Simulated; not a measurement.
**Dielectric response of Li2O (111) films**

How well do thin antifluorite Li2O (111) films screen a perpendicular field?

Method: plane-wave DFT, PBEsol, built-in PAW.

Report form: the programs' logs are mostly left out.

**1. Set-up**

The cell holds 6 atoms: 4 Li and 2 O. Cell: a = 3.267 Å, b = 3.267 Å, c = 22.001 Å, α = 90.0°, β = 90.0°, γ = 120.0°. It derives from Li2O (antifluorite Li2O). Vacuum lies along c.

As a file:

```cif
data_structure
_symmetry_space_group_name_H-M 'P 1'
_symmetry_Int_Tables_number 1
_cell_length_a 3.2668
_cell_length_b 3.2668
_cell_length_c 22.0010
_cell_angle_alpha 90.000
_cell_angle_beta 90.000
_cell_angle_gamma 120.000
_cell_volume 203.34
loop_
_atom_site_label
_atom_site_type_symbol
_atom_site_fract_x
_atom_site_fract_y
_atom_site_fract_z
_atom_site_occupancy
Li1 Li 0.66667 0.33333 0.40907 1
O2 O 0.33333 0.66667 0.43938 1
Li3 Li 0.00000 0.00000 0.46969 1
Li4 Li 0.33333 0.66667 0.53031 1
O5 O 0.00000 0.00000 0.56062 1
Li6 Li 0.66667 0.33333 0.59093 1
```

**2. Relaxation, 6 atoms, units 2**

The structure is relaxed first, because levels and dipoles at a surface follow the positions of the outer atoms.

input.yaml reads:

```yaml
crystal:
  lattice:
    - [3.26683333, 0.0, 0.0]
    - [-1.63341666, 2.82916065, 0.0]
    - [0.0, 0.0, 22.0010373655]
  atoms:
    - { symbol: Li, position: [0.66666667, 0.33333333, 0.4090716201] }
    - { symbol: O, position: [0.33333333, 0.66666667, 0.4393810801] }
    - { symbol: Li, position: [0.0, 0.0, 0.46969054] }
    - { symbol: Li, position: [0.33333333, 0.66666667, 0.53030946] }
    - { symbol: O, position: [0.0, 0.0, 0.5606189199] }
    - { symbol: Li, position: [0.66666667, 0.33333333, 0.5909283799] }
kpoints:
  mp_grid: { grid: [12, 12, 1] }
hamiltonian:
  xc: pbesol
scf:
  occupations: { method: fixed }
  convergence: { dr2_threshold: 1.0e-09 }
efield:
  axis: 3
  dipole_correction: true
  ramp_position: 0.97
  ramp_width: 0.06
relax:
  f_tol: 0.003
  max_steps: 100
output:
  eigenvalues: true
  write_potential: true
  write_density: true
  volumetric_format: npy
```

Command:

```console
$ dft run input.yaml --threads 4 --pin off --max-ram 6144MiB --backend cpu --events-out ev --progress --plain --runs-dir out
```

The job ended after 22 s (4 threads of Arm Neoverse N1, shared host; peak memory 0.45 GiB; 84 s of CPU time).

The steps of the relaxation:

| step | energy less that of the first step (eV) | largest force component (eV/Å) |
| --- | --- | --- |
| 1 | 0.0000 | 0.2587 |
| 2 | -0.0126 | 0.0957 |
| 3 | -0.0149 | 0.0135 |
| 4 | -0.0150 | 0.0073 |
| 5 | -0.0150 | 0.0020 |

Forces are held to the 6 operations that the run works with; a distortion that breaks them can't arise in this run.

The atoms that moved most (Å):

| atom | dx | dy | dz | length |
| --- | --- | --- | --- | --- |
| Li1 | 0.000 | 0.000 | 0.063 | 0.063 |
| Li6 | 0.000 | 0.000 | -0.063 | 0.063 |
| Li4 | 0.000 | 0.000 | -0.008 | 0.008 |
| Li3 | 0.000 | 0.000 | 0.008 | 0.008 |
| O5 | 0.000 | 0.000 | -0.007 | 0.007 |
| O2 | 0.000 | 0.000 | 0.007 | 0.007 |

The relaxed structure:

```xyz
6
Lattice="3.2668 0.0000 0.0000 -1.6334 2.8292 0.0000 0.0000 0.0000 22.0010" Properties=species:S:1:pos:R:3
Li    1.6334    0.9431    9.0630
O     0.0000    1.8861    9.6741
Li    0.0000    0.0000   10.3414
Li    0.0000    1.8861   11.6596
O     0.0000    0.0000   12.3269
Li    1.6334    0.9431   12.9380
```

This step gave:

* gap on the k-mesh: 3.044 eV
* dipole along the normal: -1.52e-7 e·Å
* ionisation energy, upper face: 4.037 eV
* electron affinity, upper face: 0.9930 eV

Running mean over 2.667 Å of the planar mean; the ramp of the sawtooth is left out. The electron's electrostatic potential energy less the highest filled level by z:

| z (Å) | electron's electrostatic potential energy less the highest filled level (eV) |
| --- | --- |
| 3.0 | 4.04 |
| 3.5 | 4.04 |
| 4.0 | 4.04 |
| 4.5 | 4.04 |
| 5.0 | 4.04 |
| 5.5 | 4.03 |
| 6.0 | 4.02 |
| 6.5 | 3.99 |
| 7.0 | 3.89 |
| 7.5 | 3.47 |
| 8.0 | 2.37 |
| 8.5 | 0.771 |
| 9.0 | -0.551 |
| 9.5 | -1.25 |
| 10.0 | -1.52 |
| 10.5 | -1.62 |
| 11.0 | -1.59 |
| 11.5 | -1.62 |
| 12.0 | -1.52 |
| 12.5 | -1.25 |
| 13.0 | -0.553 |
| 13.5 | 0.768 |
| 14.0 | 2.36 |
| 14.5 | 3.47 |
| 15.0 | 3.89 |
| 15.5 | 3.99 |
| 16.0 | 4.02 |
| 16.5 | 4.03 |
| 17.0 | 4.04 |
| 17.5 | 4.04 |
| 18.0 | 4.04 |
| 18.5 | 4.04 |
| 19.0 | 4.04 |

The relaxation took 5 steps and lowered the energy by 0.015 eV; the largest force on the free atoms ends at 0.002 eV/Å.

The gap is 3.04 eV, with the valence edge 4.04 eV and the conduction edge 0.99 eV under the upper vacuum level.

**3. Atoms held, 6 atoms, units 2, field 0.1 V/Å**

A sawtooth potential applies the field, turning back in the middle of the vacuum. With the dipole correction the typed value is the field outside the slab. The induced dipole is small, so the SCF threshold is tight.

input.yaml reads:

```yaml
crystal:
  lattice:
    - [3.2668333279, -2.9e-09, 0.0]
    - [-1.6334166614, 2.8291606533, 0.0]
    - [0.0, 0.0, 22.0010373655]
  atoms:
    - { symbol: Li, position: [0.6666666667, 0.3333333333, 0.4119359758] }
    - { symbol: O, position: [0.3333333333, 0.6666666667, 0.4397106173] }
    - { symbol: Li, position: [0.0, 0.0, 0.4700411097] }
    - { symbol: Li, position: [0.3333333333, 0.6666666667, 0.5299588899] }
    - { symbol: O, position: [0.0, 0.0, 0.5602893814] }
    - { symbol: Li, position: [0.6666666667, 0.3333333333, 0.5880640259] }
kpoints:
  mp_grid: { grid: [12, 12, 1] }
hamiltonian:
  xc: pbesol
scf:
  occupations: { method: fixed }
  convergence: { dr2_threshold: 1.0e-10 }
efield:
  axis: 3
  dipole_correction: true
  ramp_position: 0.97
  ramp_width: 0.06
  amplitude: 0.1
output:
  write_potential: true
  write_density: true
  volumetric_format: npy
```

Run time: 5 s. Hardware: 4 threads; peak memory 0.41 GiB; 19 s of CPU time.

This step gave:

| Property | Result |
| --- | --- |
| gap on the k-mesh | 2.906 eV |
| dipole along the normal | 0.02404 e·Å |

The dipole is 0.0240 e·Å, and the gap on the mesh 2.906 eV.

**4. Single point, 6 atoms, units 2, field -0.1 V/Å**

input.yaml: that of step 3 with these lines changed.

```diff
@@ -24,3 +24,3 @@
   ramp_width: 0.06
-  amplitude: 0.1
+  amplitude: -0.1
 output:
```

Wall time 5 s (4 threads); peak memory 0.41 GiB.

The dipole is -0.0240 e·Å, and the gap on the mesh 2.906 eV.

**5. Response with the atoms held, 6 atoms, units 2**

This step: plane-wave DFT, PBEsol, built-in PAW; response to a field along the normal, atoms held.

The two fields give this film's response with the atoms held: the electronic part.

This step gave:

| Item | Value |
| --- | --- |
| equivalent conductor thickness p/(ε₀AE) | 4.706 Å |
| distance between the outer atoms | 3.875 Å |
| thickness | 5.335 Å |

Local field over the applied field, running mean. From the potentials at -0.1 and 0.1 V/Å; running mean over 2.667 Å, taken twice. Local field over applied field against z:

z (Å), local field over applied field and a bar from the least value:
```
      4.5      0.996 ##############################
      5.0      0.990 ##############################
      5.5      0.976 #############################
      6.0      0.948 ############################
      6.5      0.896 ##########################
      7.0      0.817 #######################
      7.5      0.713 ##################
      8.0      0.592 #############
      8.5      0.475 ########
      9.0      0.381 ####
      9.5      0.318 ##
     10.0      0.284 
     10.5      0.274 
     11.0      0.273 
     11.5      0.274 
     12.0      0.284 
     12.5      0.318 ##
     13.0      0.381 ####
     13.5      0.475 ########
     14.0      0.592 #############
     14.5      0.713 ##################
     15.0      0.817 #######################
     15.5      0.896 ##########################
     16.0      0.948 ############################
     16.5      0.976 #############################
     17.0      0.990 ##############################
     17.5      0.996 ##############################
```

The induced electron density oscillates, so the rows of the table below give means over windows of 0.5 Å about each position, cut where the curve ends. Its maxima inside the range that stand out by 2 % of the span (Å: e/Å³ per V/Å): 8.51: 0.00319, 9.83: 8.8e-4, 11.59: 0.00340, 12.61: 0.00117. Its minima: 9.39: -0.00117, 10.41: -0.00340, 12.17: -8.8e-4, 13.49: -0.00319.

Electrons, planar mean, per unit field. Table of induced electron density by z; means over each step:

| z (Å) | induced electron density (e/Å³ per V/Å) |
| --- | --- |
| 4.5 | 8.0e-6 |
| 5.0 | 2.1e-5 |
| 5.5 | 5.3e-5 |
| 6.0 | 1.3e-4 |
| 6.5 | 3.0e-4 |
| 7.0 | 6.9e-4 |
| 7.5 | 0.00142 |
| 8.0 | 0.00246 |
| 8.5 | 0.00309 |
| 9.0 | 0.00165 |
| 9.5 | -2.7e-4 |
| 10.0 | -7.2e-4 |
| 10.5 | -0.00296 |
| 11.0 | -3.7e-6 |
| 11.5 | 0.00296 |
| 12.0 | 7.3e-4 |
| 12.5 | 2.7e-4 |
| 13.0 | -0.00164 |
| 13.5 | -0.00309 |
| 14.0 | -0.00246 |
| 14.5 | -0.00142 |
| 15.0 | -6.9e-4 |
| 15.5 | -3.0e-4 |
| 16.0 | -1.3e-4 |
| 16.5 | -5.3e-5 |
| 17.0 | -2.1e-5 |
| 17.5 | -8.0e-6 |

By hand: between -0.1 and 0.1 V/Å the dipole changes by 0.04807 e·Å, a slope of 0.2404 e·Å²/V. A perfect conductor of thickness t has p = ε₀AEt, so t = 180.95 × 0.2404 / 9.242 = 4.71 Å (e/ε₀ = 180.95 V·Å, A in Å²).

The induced dipole is that of a conductor 4.71 Å thick.

**6. Field on, atoms free, 6 atoms, field 0.05 V/Å**

This step: plane-wave DFT, PBEsol, built-in PAW.

Now the atoms may follow the field. A weak field makes forces of meV/Å to tens of meV/Å, so the force tolerance is set well below the usual one.

input.yaml: that of step 4 with these lines changed.

```diff
@@ -24,3 +24,6 @@
   ramp_width: 0.06
-  amplitude: -0.1
+  amplitude: 0.05
+relax:
+  f_tol: 0.0006
+  max_steps: 70
 output:
```

Run time: 10 s. Hardware: 4 threads; peak memory 0.42 GiB.

Hardly anything moved in the relaxation; the energy changed by under 0.2 meV an atom.

Numbers from this step:

- gap on the k-mesh: 3.021 eV
- dipole along the normal: 0.01496 e·Å

The relaxation took 4 steps and lowered the energy by 7.4e-5 eV; the largest force on the free atoms ends at 5.4e-4 eV/Å.

The dipole is 0.0150 e·Å, and the gap on the mesh 3.021 eV.

**7. Relaxing in the field, 6 atoms, field -0.05 V/Å**

The opposite sign, again from the field-free geometry; the difference of the two cancels what relaxes without a field.

input.yaml: that of step 6 with these lines changed.

```diff
@@ -24,3 +24,3 @@
   ramp_width: 0.06
-  amplitude: 0.05
+  amplitude: -0.05
 relax:
```

Run time: 10 s. Hardware: 4 threads; peak memory 0.42 GiB; 38 s of CPU time.

Hardly anything moved in the relaxation; the energy changed by under 0.2 meV an atom.

The relaxation took 4 steps and lowered the energy by 7.4e-5 eV; the largest force on the free atoms ends at 5.4e-4 eV/Å.

The dipole is -0.0150 e·Å, and the gap on the mesh 3.021 eV.

**8. Response with the atoms relaxed, 6 atoms, units 2**

This step: plane-wave DFT, PBEsol, built-in PAW; response to a field along the normal, atoms relaxed.

The two relaxed runs give the static response.

Numbers from this step:

- equivalent conductor thickness p/(ε₀AE): 5.858 Å

Local field over the applied field, running mean. From the potentials at -0.05 and 0.05 V/Å; running mean over 2.667 Å, taken twice. Table of local field over applied field by z:

| z (Å) | local field over applied field |
| --- | --- |
| 4.5 | 0.997 |
| 5.0 | 0.992 |
| 5.5 | 0.981 |
| 6.0 | 0.960 |
| 6.5 | 0.889 |
| 7.0 | 0.757 |
| 7.5 | 0.638 |
| 8.0 | 0.491 |
| 8.5 | 0.323 |
| 9.0 | 0.185 |
| 9.5 | 0.149 |
| 10.0 | 0.132 |
| 10.5 | 0.103 |
| 11.0 | 0.0955 |
| 11.5 | 0.103 |
| 12.0 | 0.132 |
| 12.5 | 0.149 |
| 13.0 | 0.185 |
| 13.5 | 0.322 |
| 14.0 | 0.490 |
| 14.5 | 0.637 |
| 15.0 | 0.757 |
| 15.5 | 0.889 |
| 16.0 | 0.960 |
| 16.5 | 0.981 |
| 17.0 | 0.992 |
| 17.5 | 0.997 |

The induced dipole is that of a conductor 5.86 Å thick.

**9. Relaxing the slab, 9 atoms, units 3**

This step: plane-wave DFT, PBEsol, built-in PAW.

System of this step: Li2O (111), 3 units. The cell holds 9 atoms: 6 Li and 3 O. Its edges and angles: a = 3.267 Å, b = 3.267 Å, c = 24.668 Å, α = 90.0°, β = 90.0°, γ = 120.0°. It derives from Li2O (antifluorite Li2O). Vacuum lies along c.

The next thickness, treated alike, so that differences show the interior and the faces cancel.

input.yaml reads:

```yaml
crystal:
  lattice:
    - [3.26683333, 0.0, 0.0]
    - [-1.63341666, 2.82916065, 0.0]
    - [0.0, 0.0, 24.6683956091]
  atoms:
    - { symbol: Li, position: [0.66666667, 0.33333333, 0.3648392925] }
    - { symbol: O, position: [0.33333333, 0.66666667, 0.391871434] }
    - { symbol: Li, position: [0.0, 0.0, 0.4189035755] }
    - { symbol: Li, position: [0.33333333, 0.66666667, 0.4729678585] }
    - { symbol: O, position: [0.0, 0.0, 0.5] }
    - { symbol: Li, position: [0.66666667, 0.33333333, 0.5270321415] }
    - { symbol: Li, position: [0.0, 0.0, 0.5810964245] }
    - { symbol: O, position: [0.66666667, 0.33333333, 0.608128566] }
    - { symbol: Li, position: [0.33333333, 0.66666667, 0.6351607075] }
kpoints:
  mp_grid: { grid: [12, 12, 1] }
hamiltonian:
  xc: pbesol
scf:
  occupations: { method: fixed }
  convergence: { dr2_threshold: 1.0e-09 }
efield:
  axis: 3
  dipole_correction: true
  ramp_position: 0.97
  ramp_width: 0.06
relax:
  f_tol: 0.003
  max_steps: 100
output:
  eigenvalues: true
  write_potential: true
  write_density: true
  volumetric_format: npy
  elf: true
```

The job ended after 30 s (4 threads; peak memory 0.55 GiB).

Step by step:

| step | energy less that of the first step (eV) | largest force component (eV/Å) |
| --- | --- | --- |
| 1 | 0.0000 | 0.2558 |
| 2 | -0.0134 | 0.0970 |
| 3 | -0.0167 | 0.0148 |
| 4 | -0.0168 | 0.0087 |
| 5 | -0.0168 | 0.0012 |

Forces are held to the 6 operations that the run works with; a distortion that breaks them can't arise in this run.

The atoms that moved most (Å):

| atom | dx | dy | dz | length |
| --- | --- | --- | --- | --- |
| Li9 | 0.000 | 0.000 | -0.080 | 0.080 |
| Li1 | 0.000 | 0.000 | 0.080 | 0.080 |
| Li7 | 0.000 | 0.000 | -0.026 | 0.026 |
| Li3 | 0.000 | 0.000 | 0.026 | 0.026 |
| O2 | 0.000 | 0.000 | 0.026 | 0.026 |
| O8 | 0.000 | 0.000 | -0.026 | 0.026 |
| Li6 | 0.000 | 0.000 | -0.010 | 0.010 |
| Li4 | 0.000 | 0.000 | 0.010 | 0.010 |

The relaxation took 5 steps and lowered the energy by 0.017 eV; the largest force on the free atoms ends at 0.0012 eV/Å.

The gap is 3.13 eV, with the valence edge 4.04 eV and the conduction edge 0.91 eV under the upper vacuum level.

**10. Atoms held, 9 atoms, units 3, field 0.1 V/Å**

input.yaml reads:

```yaml
crystal:
  lattice:
    - [3.2668333279, -2.9e-09, 0.0]
    - [-1.6334166614, 2.8291606533, 0.0]
    - [0.0, 0.0, 24.6683956091]
  atoms:
    - { symbol: Li, position: [0.6666666667, 0.3333333333, 0.3681025169] }
    - { symbol: O, position: [0.3333333333, 0.6666666667, 0.3929067268] }
    - { symbol: Li, position: [0.0, 0.0, 0.4199429685] }
    - { symbol: Li, position: [0.3333333333, 0.6666666667, 0.4733727336] }
    - { symbol: O, position: [0.0, 0.0, 0.5000000014] }
    - { symbol: Li, position: [0.6666666667, 0.3333333333, 0.5266272657] }
    - { symbol: Li, position: [0.0, 0.0, 0.5800570305] }
    - { symbol: O, position: [0.6666666667, 0.3333333333, 0.6070932748] }
    - { symbol: Li, position: [0.3333333333, 0.6666666667, 0.6318974817] }
kpoints:
  mp_grid: { grid: [12, 12, 1] }
hamiltonian:
  xc: pbesol
scf:
  occupations: { method: fixed }
  convergence: { dr2_threshold: 1.0e-10 }
efield:
  axis: 3
  dipole_correction: true
  ramp_position: 0.97
  ramp_width: 0.06
  amplitude: 0.1
output:
  write_potential: true
  write_density: true
  volumetric_format: npy
```

It took 8.3 s on 4 threads; peak memory 0.51 GiB; 32 s of CPU time.

The dipole is 0.0329 e·Å, and the gap on the mesh 2.863 eV.

**11. Single point, 9 atoms, units 3, field -0.1 V/Å**

input.yaml: that of step 10 with these lines changed.

```diff
@@ -27,3 +27,3 @@
   ramp_width: 0.06
-  amplitude: 0.1
+  amplitude: -0.1
 output:
```

Wall time 8.3 s (4 threads); peak memory 0.51 GiB.

The dipole is -0.0329 e·Å, and the gap on the mesh 2.863 eV.

**12. Response with the atoms held, 9 atoms, units 3**

This step: plane-wave DFT, PBEsol, built-in PAW; response to a field along the normal, atoms held.

Local field over the applied field, running mean. From the potentials at -0.1 and 0.1 V/Å; running mean over 2.667 Å, taken twice. Local field over applied field against z:

| z (Å) | local field over applied field |
| --- | --- |
| 4.5 | 0.996 |
| 5.0 | 0.990 |
| 5.5 | 0.977 |
| 6.0 | 0.949 |
| 6.5 | 0.899 |
| 7.0 | 0.821 |
| 7.5 | 0.717 |
| 8.0 | 0.597 |
| 8.5 | 0.480 |
| 9.0 | 0.387 |
| 9.5 | 0.325 |
| 10.0 | 0.295 |
| 10.5 | 0.292 |
| 11.0 | 0.305 |
| 11.5 | 0.317 |
| 12.0 | 0.323 |
| 12.5 | 0.324 |
| 13.0 | 0.320 |
| 13.5 | 0.310 |
| 14.0 | 0.296 |
| 14.5 | 0.291 |
| 15.0 | 0.312 |
| 15.5 | 0.362 |
| 16.0 | 0.445 |
| 16.5 | 0.556 |
| 17.0 | 0.678 |
| 17.5 | 0.788 |
| 18.0 | 0.875 |
| 18.5 | 0.935 |
| 19.0 | 0.969 |
| 19.5 | 0.987 |
| 20.0 | 0.994 |
| 20.5 | 0.998 |

The induced dipole is that of a conductor 6.45 Å thick.

**13. Relaxing in the field, 9 atoms, units 3, field 0.05 V/Å**

This step: plane-wave DFT, PBEsol, built-in PAW.

The same pair of relaxations in the field for this thickness.

input.yaml: that of step 11 with these lines changed.

```diff
@@ -27,3 +27,6 @@
   ramp_width: 0.06
-  amplitude: -0.1
+  amplitude: 0.05
+relax:
+  f_tol: 0.0006
+  max_steps: 70
 output:
```

Elapsed: 15 s, on 4 threads; peak memory 0.5 GiB; 56 s of CPU time.

Hardly anything moved in the relaxation; the energy changed by under 0.2 meV an atom.

The relaxation took 3 steps and lowered the energy by 1.1e-4 eV; the largest force on the free atoms ends at 4.7e-4 eV/Å.

The dipole is 0.0208 e·Å, and the gap on the mesh 3.071 eV.

**14. Field on, atoms free, 9 atoms, units 3, field -0.05 V/Å**

input.yaml: that of step 13 with these lines changed.

```diff
@@ -27,3 +27,3 @@
   ramp_width: 0.06
-  amplitude: 0.05
+  amplitude: -0.05
 relax:
```

The job ended after 15 s (4 threads; peak memory 0.5 GiB; 55 s of CPU time).

Hardly anything moved in the relaxation; the energy changed by under 0.2 meV an atom.

The relaxation took 3 steps and lowered the energy by 1.1e-4 eV; the largest force on the free atoms ends at 4.8e-4 eV/Å.

The dipole is -0.0208 e·Å, and the gap on the mesh 3.071 eV.

**15. Response with the atoms relaxed, 9 atoms, units 3**

This step: plane-wave DFT, PBEsol, built-in PAW; response to a field along the normal, atoms relaxed.

Local field over the applied field, running mean. From the potentials at -0.05 and 0.05 V/Å; running mean over 2.667 Å, taken twice. The local field over applied field by z:

| z (Å) | local field over applied field |
| --- | --- |
| 5 | 0.992 |
| 6 | 0.962 |
| 7 | 0.765 |
| 8 | 0.496 |
| 9 | 0.184 |
| 10 | 0.121 |
| 11 | 0.116 |
| 12 | 0.154 |
| 13 | 0.146 |
| 14 | 0.104 |
| 15 | 0.137 |
| 16 | 0.273 |
| 17 | 0.599 |
| 18 | 0.855 |
| 19 | 0.976 |
| 20 | 0.996 |

The induced dipole is that of a conductor 8.13 Å thick.

(Part 1 of 2 ends here.)

[Logs are printed without paths, hosts, clocks, repeated set-up lines and the standing remarks that a program may print on its own settings, such as how far it seeks lower states.]

[Hosts, paths, dates, database ids (printed as entryN), source tags and the programs' standing remarks are cut or masked in the printed files.]

[Maps of the electrostatic potential energy from the program leave out the sawtooth potential of an applied field or a dipole correction, so their vacuum need not be flat; planar profiles and work functions include it.]
